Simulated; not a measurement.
# Levels of theory for the phonons of RbLiPdC2 (built on the sites of a database entry of Rb2PdC2), part 2 of 3

Aim: how much do the phonons of RbLiPdC2 (built on the sites of a database entry of Rb2PdC2) hang on the functional and the potentials, and what does each cost?

DFT PBEsol, scalar-relativistic, plane waves, PAW (the session's first sound run).

So far, highest optical mode at the zone centre (no LO-TO term) (cm⁻¹): step 5 (phonons at this level, cutoff 420 eV, task phonons by …) 1837.

The structure was built from a prototype and need not be the compound's stable phase.

### Step 7. Phonons at this level, cutoff 420 eV, task phonons by linear response (run 2)

Phonons at this level's own cell.

Input file input.yaml:

```yaml
crystal:
  lattice:
    - [4.8041879413, -2.8963e-06, 0.0]
    - [-2.4020914624, 4.1605502498, 0.0]
    - [0.0, 0.0, 5.1627472063]
  atoms:
    - { symbol: Rb, position: [0.3333333333, 0.6666666667, 0.3120097441] }
    - { symbol: Li, position: [0.6666666667, 0.3333333333, 0.7927275432] }
    - { symbol: Pd, position: [0.0, 0.0, -0.0373991594] }
    - { symbol: C, position: [0.0, 0.0, 0.3443280773] }
    - { symbol: C, position: [0.0, 0.0, 0.588333795] }
kpoints:
  mp_grid: { grid: [6, 6, 6] }
hamiltonian:
  xc: lda
scf:
  occupations: { method: fixed }
output:
  eigenvalues: true
phonons:
  method: dfpt
  dielectric: true
  rigid_motions: translations
```

On the command line:

```
dft run input.yaml --threads 8 --pin off --max-ram 14336MiB --backend cpu --events-out ev --progress --plain --runs-dir out
```

It took 75 s on 8 threads of Arm Neoverse V2, shared host; peak memory 3.3 GiB; 9.2 min of CPU time.

Without the LO-TO term. Patterns of degenerate modes are one choice out of their space. Modes at Γ, with each element's share of the kinetic energy:

```
mode  frequency (cm⁻¹)  symmetry  Rb %  Li %  Pd %  C %
   1               0.0  acoustic    38     3    48   11
   2               0.0  acoustic    38     3    48   11
   3               0.0  acoustic    38     3    48   11
   4              44.2        A1    56     3    33    8
   5              96.4         E     0    92     4    4
   6              96.4         E     0    92     4    4
   7             126.2         E    57     3    39    1
   8             126.2         E    57     3    39    1
   9             177.2        A1     6    94     0    0
  10             308.8         E     2     2     8   89
  11             308.8         E     2     2     8   89
  12             414.8         E     3     0     1   96
  13             414.8         E     3     0     1   96
  14             577.8        A1     0     0    19   81
  15            1868.4        A1     0     0     0  100
```

The highest optical mode at the zone centre (no LO-TO term) is 1868.4 cm⁻¹, +31.1 cm⁻¹ against the base run, at a volume -4.6 % from the base. Acoustic zeros apart, the lowest mode solved is real, 44.2 cm⁻¹.

The log warns of the k mesh: “the force constants stand on the 6×6×6 k-mesh, whose period is 10.09 times the interband length at k = (0.0000, -0.5000, -0.5000), direct gap 1.031 eV, under 14: take them and everything formed from them as unconverged”.

### Step 8. Relaxation at the next level, cutoff 420 eV, level PBE, PAW

PBE is the common GGA; it tends to give cells a little large. The cell is relaxed at this level first, starting from the base cell; the level goes from PBEsol, PAW to PBE, PAW.

This step: DFT PBE, scalar-relativistic, plane waves, PAW.

Input file input.yaml:

```yaml
crystal:
  lattice:
    - [4.9020718397, -2.9553e-06, 0.0]
    - [-2.4510333605, 4.245320222, 0.0]
    - [0.0, 0.0, 5.1991044126]
  atoms:
    - { symbol: Rb, position: [0.3333333333, 0.6666666667, 0.3222507774] }
    - { symbol: Li, position: [0.6666666667, 0.3333333333, 0.7998857971] }
    - { symbol: Pd, position: [0.0, 0.0, -0.042929062] }
    - { symbol: C, position: [0.0, 0.0, 0.3384919836] }
    - { symbol: C, position: [0.0, 0.0, 0.5823005041] }
kpoints:
  mp_grid: { grid: [6, 6, 6] }
hamiltonian:
  xc: pbe
scf:
  occupations: { method: fixed }
output:
  forces: true
  stress: true
  eigenvalues: true
relax:
  adjacent_minimum: "off"
  f_tol: 0.001
  max_steps: 60
  cell: { stress_tol: 0.01 }
```

It took 20 s on 8 threads; peak memory 0.53 GiB.

Step by step:

```
step  energy less that of the first step (eV)  largest force component (eV/Å)  pressure (GPa)  volume (Å³)
   1                                   0.0000                          0.3269            1.80       108.20
   2                                  -0.0213                          0.1121            0.13       113.29
   3                                  -0.0234                          0.0763           -0.03       113.41
   4                                  -0.0242                          0.0139           -0.06       113.33
   5                                  -0.0247                          0.0528           -0.04       113.42
   6                                  -0.0217                          0.6379           -0.38       113.64
   7                                  -0.0249                          0.0076           -0.01       113.52
   8                                  -0.0249                          0.0023            0.00       113.72
   9                                  -0.0249                          0.0015            0.00       113.72
  10                                  -0.0249                          0.0030            0.00       113.74
  11                                  -0.0249                          0.0002            0.00       113.73
 12*                                  -0.0295                          0.0027            0.05       113.73
  13                                  -0.0293                          0.0026            0.00       113.97
  14                                  -0.0293                          0.0007            0.00       113.98
 15*                                  -0.0295                          0.0006            0.00       113.98
```

Relaxation steps marked * repeat the geometry before them on a plane-wave basis chosen anew for their cell, so energy and pressure can jump there. Relaxation steps 6, 10 were tried and not accepted.

Forces are held to the 6 operations that the run works with; a distortion that breaks them can't arise in this run.

```
conventional cell, symmetrised  before  after  change
                         a (Å)   4.902  5.011  +2.2 %
                         b (Å)   4.902  5.011  +2.2 %
                         c (Å)   5.199  5.242  +0.8 %
              volume (Å³/atom)   21.64  22.80  +5.3 %
```

The atoms that moved most (Å, as changes of fractional coordinates times the final cell):

```
atom     dx     dy      dz  length
 Li2  0.000  0.000   0.128   0.128
 Rb1  0.000  0.000   0.100   0.100
  C5  0.000  0.000  -0.082   0.082
 Pd3  0.000  0.000  -0.074   0.074
  C4  0.000  0.000  -0.072   0.072
```

The relaxed structure:

```xyz
5
Lattice="5.0107 0.0000 0.0000 -2.5054 4.3394 0.0000 0.0000 0.0000 5.2421" Properties=species:S:1:pos:R:3 pbc="T T T"
Rb    0.0000    2.8929    1.7888
Li    2.5054    1.4465    4.3207
Pd    0.0000    0.0000   -0.2988
C     0.0000    0.0000    1.7029
C     0.0000    0.0000    2.9707
```

The volume is 22.80 Å³/atom, +5.3 % against the base level.

### Step 9. Phonons at this level, cutoff 420 eV, task phonons by linear response (run 3)

Input file input.yaml:

```yaml
crystal:
  lattice:
    - [5.0107318817, -3.0208e-06, 0.0]
    - [-2.5053633247, 4.3394226115, 0.0]
    - [0.0, 0.0, 5.2421006609]
  atoms:
    - { symbol: Rb, position: [0.3333333333, 0.6666666667, 0.3412341418] }
    - { symbol: Li, position: [0.6666666667, 0.3333333333, 0.8242267118] }
    - { symbol: Pd, position: [0.0, 0.0, -0.0570062487] }
    - { symbol: C, position: [0.0, 0.0, 0.3248519505] }
    - { symbol: C, position: [0.0, 0.0, 0.5666934448] }
kpoints:
  mp_grid: { grid: [6, 6, 6] }
hamiltonian:
  xc: pbe
scf:
  occupations: { method: fixed }
output:
  eigenvalues: true
phonons:
  method: dfpt
  dielectric: true
  rigid_motions: translations
```

The job ended after 83 s (8 threads; peak memory 3.5 GiB).

Without the LO-TO term. Patterns of degenerate modes are one choice out of their space. The modes at Γ (shares of kinetic energy by element, %):

```
mode  frequency (cm⁻¹)  symmetry  Rb %  Li %  Pd %  C %
   1               0.0  acoustic    38     3    48   11
   2               0.0  acoustic    38     3    48   11
   3               0.0  acoustic    38     3    48   11
   4              32.4        A1    54     4    33    8
   5              89.3         E     2    87     8    3
   6              89.3         E     2    87     8    3
   7             116.3         E    56     9    35    0
   8             116.3         E    56     9    35    0
   9             155.6        A1     7    93     0    0
  10             309.4         E     2     1     8   89
  11             309.4         E     2     1     8   89
  12             387.2         E     2     0     1   97
  13             387.2         E     2     0     1   97
  14             535.1        A1     0     0    19   81
  15            1825.7        A1     0     0     0  100
```

The highest optical mode at the zone centre (no LO-TO term) is 1825.7 cm⁻¹, -11.6 cm⁻¹ against the base run, at a volume +5.3 % from the base. Acoustic zeros apart, the lowest mode solved is real, 32.4 cm⁻¹.

The log warns of the k mesh: “the force constants stand on the 6×6×6 k-mesh, whose period is 10.34 times the interband length at k = (0.0000, -0.5000, -0.5000), direct gap 0.945 eV, under 14: take them and everything formed from them as unconverged”.

### Step 10. Relaxation at the next level, cutoff 420 eV, level RPBE, PAW

RPBE binds more weakly than PBE, so it marks the soft end of the GGA family. The cell is relaxed at this level first, starting from the base cell; the level goes from PBEsol, PAW to RPBE, PAW.

This step: DFT RPBE, scalar-relativistic, plane waves, PAW.

Input file input.yaml:

```yaml
crystal:
  lattice:
    - [4.9020718397, -2.9553e-06, 0.0]
    - [-2.4510333605, 4.245320222, 0.0]
    - [0.0, 0.0, 5.1991044126]
  atoms:
    - { symbol: Rb, position: [0.3333333333, 0.6666666667, 0.3222507774] }
    - { symbol: Li, position: [0.6666666667, 0.3333333333, 0.7998857971] }
    - { symbol: Pd, position: [0.0, 0.0, -0.042929062] }
    - { symbol: C, position: [0.0, 0.0, 0.3384919836] }
    - { symbol: C, position: [0.0, 0.0, 0.5823005041] }
kpoints:
  mp_grid: { grid: [6, 6, 6] }
hamiltonian:
  xc: rpbe
scf:
  occupations: { method: fixed }
output:
  forces: true
  stress: true
  eigenvalues: true
relax:
  adjacent_minimum: "off"
  f_tol: 0.001
  max_steps: 60
  cell: { stress_tol: 0.01 }
```

The job ended after 23 s (8 threads; peak memory 0.54 GiB).

Relaxation path:

```
step  energy less that of the first step (eV)  largest force component (eV/Å)  pressure (GPa)  volume (Å³)
   1                                   0.0000                          0.2595            3.49       108.20
   2                                  -0.0823                          0.1071            0.27       118.35
   3                                  -0.0888                          0.1255           -0.02       118.62
   4                                  -0.0914                          0.0579           -0.10       118.56
   5                                  -0.0933                          0.0629           -0.09       118.75
   6                                  -0.0948                          0.0820           -0.02       119.17
   7                                  -0.0950                          0.0221            0.00       119.38
   8                                  -0.0950                          0.0021            0.00       119.42
   9                                  -0.0950                          0.0021           -0.01       119.47
  10                                  -0.0950                          0.0032            0.00       119.45
  11                                  -0.0950                          0.0019            0.00       119.45
  12                                  -0.0950                          0.0002            0.00       119.46
 13*                                  -0.1050                          0.0057            0.10       119.46
  14                                  -0.1049                          0.0037           -0.04       120.17
  15                                  -0.1049                          0.0021            0.00       120.09
  16                                  -0.1049                          0.0002            0.00       120.10
 17*                                  -0.1052                          0.0000            0.00       120.10
```

Relaxation steps marked * repeat the geometry before them on a plane-wave basis chosen anew for their cell, so energy and pressure can jump there.

Forces are held to the 6 operations that the run works with; a distortion that breaks them can't arise in this run.

```
conventional cell, symmetrised  before  after   change
                         a (Å)   4.902  5.127   +4.6 %
                         b (Å)   4.902  5.127   +4.6 %
                         c (Å)   5.199  5.276   +1.5 %
              volume (Å³/atom)   21.64  24.02  +11.0 %
```

The atoms that moved most (Å, as changes of fractional coordinates times the final cell):

```
atom     dx     dy      dz  length
 Li2  0.000  0.000   0.303   0.303
 Rb1  0.000  0.000   0.236   0.236
  C5  0.000  0.000  -0.190   0.190
  C4  0.000  0.000  -0.176   0.176
 Pd3  0.000  0.000  -0.174   0.174
```

The relaxed structure:

```xyz
5
Lattice="5.1267 0.0000 0.0000 -2.5634 4.4399 0.0000 0.0000 0.0000 5.2761" Properties=species:S:1:pos:R:3 pbc="T T T"
Rb    0.0000    2.9599    1.9367
Li    2.5634    1.4800    4.5230
Pd    0.0000    0.0000   -0.4004
C     0.0000    0.0000    1.6104
C     0.0000    0.0000    2.8826
```

The volume is 24.02 Å³/atom, +11.0 % against the base level.

### Step 11. Phonons at this level, cutoff 420 eV, task phonons by linear response (run 4)

Input file input.yaml:

```yaml
crystal:
  lattice:
    - [5.1267275563, -3.0907e-06, 0.0]
    - [-2.5633611015, 4.4398778474, 0.0]
    - [0.0, 0.0, 5.2761359076]
  atoms:
    - { symbol: Rb, position: [0.3333333333, 0.6666666667, 0.3670723727] }
    - { symbol: Li, position: [0.6666666667, 0.3333333333, 0.8572520174] }
    - { symbol: Pd, position: [0.0, 0.0, -0.0758823943] }
    - { symbol: C, position: [0.0, 0.0, 0.3052175568] }
    - { symbol: C, position: [0.0, 0.0, 0.5463404476] }
kpoints:
  mp_grid: { grid: [6, 6, 6] }
hamiltonian:
  xc: rpbe
scf:
  occupations: { method: fixed }
output:
  eigenvalues: true
phonons:
  method: dfpt
  dielectric: true
  rigid_motions: translations
```

It took 94 s on 8 threads; peak memory 3.6 GiB; 12 min of CPU time.

Without the LO-TO term. Patterns of degenerate modes are one choice out of their space. Modes at Γ, with each element's share of the kinetic energy:

```
mode  frequency (cm⁻¹)  symmetry  Rb %  Li %  Pd %  C %
   1               0.0  acoustic    38     3    48   11
   2               0.0  acoustic    38     3    48   11
   3               0.0  acoustic    38     3    48   11
   4              19.0        A1    53     6    33    8
   5              90.1         E     7    76    15    3
   6              90.1         E     7    76    15    3
   7             111.8         E    51    20    28    0
   8             111.8         E    51    20    28    0
   9             141.5        A1     9    91     0    0
  10             314.0         E     3     1     8   88
  11             314.0         E     3     1     8   88
  12             372.4         E     1     0     1   99
  13             372.4         E     1     0     1   99
  14             516.4        A1     0     0    19   81
  15            1805.7        A1     0     0     0  100
```

The highest optical mode at the zone centre (no LO-TO term) is 1805.7 cm⁻¹, -31.7 cm⁻¹ against the base run, at a volume +11.0 % from the base. Acoustic zeros apart, the lowest mode solved is real, 19.0 cm⁻¹.

The log warns of the k mesh: “the force constants stand on the 6×6×6 k-mesh, whose period is 10.48 times the interband length at k = (0.0000, -0.5000, -0.5000), direct gap 0.913 eV, under 14: take them and everything formed from them as unconverged”.

### Step 12. Relaxation at the next level, cutoff 420 eV, level revPBE, PAW

revPBE binds more weakly than PBE, so it marks the soft end of the GGA family. The cell is relaxed at this level first, starting from the base cell; the level goes from PBEsol, PAW to revPBE, PAW.

This step: DFT revPBE, scalar-relativistic, plane waves, PAW.

Input file input.yaml:

```yaml
crystal:
  lattice:
    - [4.9020718397, -2.9553e-06, 0.0]
    - [-2.4510333605, 4.245320222, 0.0]
    - [0.0, 0.0, 5.1991044126]
  atoms:
    - { symbol: Rb, position: [0.3333333333, 0.6666666667, 0.3222507774] }
    - { symbol: Li, position: [0.6666666667, 0.3333333333, 0.7998857971] }
    - { symbol: Pd, position: [0.0, 0.0, -0.042929062] }
    - { symbol: C, position: [0.0, 0.0, 0.3384919836] }
    - { symbol: C, position: [0.0, 0.0, 0.5823005041] }
kpoints:
  mp_grid: { grid: [6, 6, 6] }
hamiltonian:
  xc: revpbe
scf:
  occupations: { method: fixed }
output:
  forces: true
  stress: true
  eigenvalues: true
  write_density: true
  write_potential: true
  elf: true
  volumetric_format: npy
relax:
  adjacent_minimum: "off"
  f_tol: 0.001
  max_steps: 60
  cell: { stress_tol: 0.01 }
```

Wall time 23 s (8 threads); peak memory 0.54 GiB; 2.8 min of CPU time.

Step by step:

```
step  energy less that of the first step (eV)  largest force component (eV/Å)  pressure (GPa)  volume (Å³)
   1                                   0.0000                          0.2700            3.13       108.20
   2                                  -0.0665                          0.1006            0.23       117.38
   3                                  -0.0715                          0.1104           -0.01       117.59
   4                                  -0.0733                          0.0479           -0.08       117.51
   5                                  -0.0747                          0.0568           -0.07       117.65
   6                                  -0.0756                          0.0715           -0.02       118.00
   7                                  -0.0758                          0.0214            0.00       118.18
   8                                  -0.0758                          0.0012            0.00       118.21
   9                                  -0.0757                          0.0012            0.00       118.22
  10                                  -0.0758                          0.0007            0.00       118.22
 11*                                  -0.0844                          0.0057            0.09       118.22
  12                                  -0.0842                          0.0047           -0.02       118.90
  13                                  -0.0843                          0.0009            0.00       118.76
 14*                                  -0.0847                          0.0011            0.00       118.76
  15                                  -0.0847                          0.0002            0.00       118.76
 16*                                  -0.0847                          0.0002            0.00       118.76
```

Relaxation steps marked * repeat the geometry before them on a plane-wave basis chosen anew for their cell, so energy and pressure can jump there. Relaxation step 9 was tried and not accepted.

The run keeps the 6 symmetry operations that it works with, so distortions that break them were not tested.

```
conventional cell, symmetrised  before  after  change
                         a (Å)   4.902  5.102  +4.1 %
                         b (Å)   4.902  5.102  +4.1 %
                         c (Å)   5.199  5.268  +1.3 %
              volume (Å³/atom)   21.64  23.75  +9.8 %
```

The atoms that moved most (Å, as changes of fractional coordinates times the final cell):

```
atom     dx     dy      dz  length
 Li2  0.000  0.000   0.224   0.224
 Rb1  0.000  0.000   0.177   0.177
  C5  0.000  0.000  -0.142   0.142
 Pd3  0.000  0.000  -0.130   0.130
  C4  0.000  0.000  -0.129   0.129
```

Final coordinates:

```xyz
5
Lattice="5.1021 0.0000 0.0000 -2.5510 4.4185 0.0000 0.0000 0.0000 5.2682" Properties=species:S:1:pos:R:3 pbc="T T T"
Rb    0.0000    2.9457    1.8750
Li    2.5510    1.4728    4.4382
Pd    0.0000    0.0000   -0.3559
C     0.0000    0.0000    1.6539
C     0.0000    0.0000    2.9252
```

The volume is 23.75 Å³/atom, +9.8 % against the base level.

The cell grew by 9.8 % in volume. First to last step the energy falls by 0.085 eV, across changes of basis; the largest move, 0.22 Å, is that of Li2.

(Continued in part 3 of 3.)

[Logs are printed without paths, hosts, clocks, repeated set-up lines and the standing remarks that a program may print on its own settings, such as how far it seeks lower states.]

[Hosts, paths, dates, database ids (printed as entryN), source tags and the programs' standing remarks are cut or masked in the printed files.]
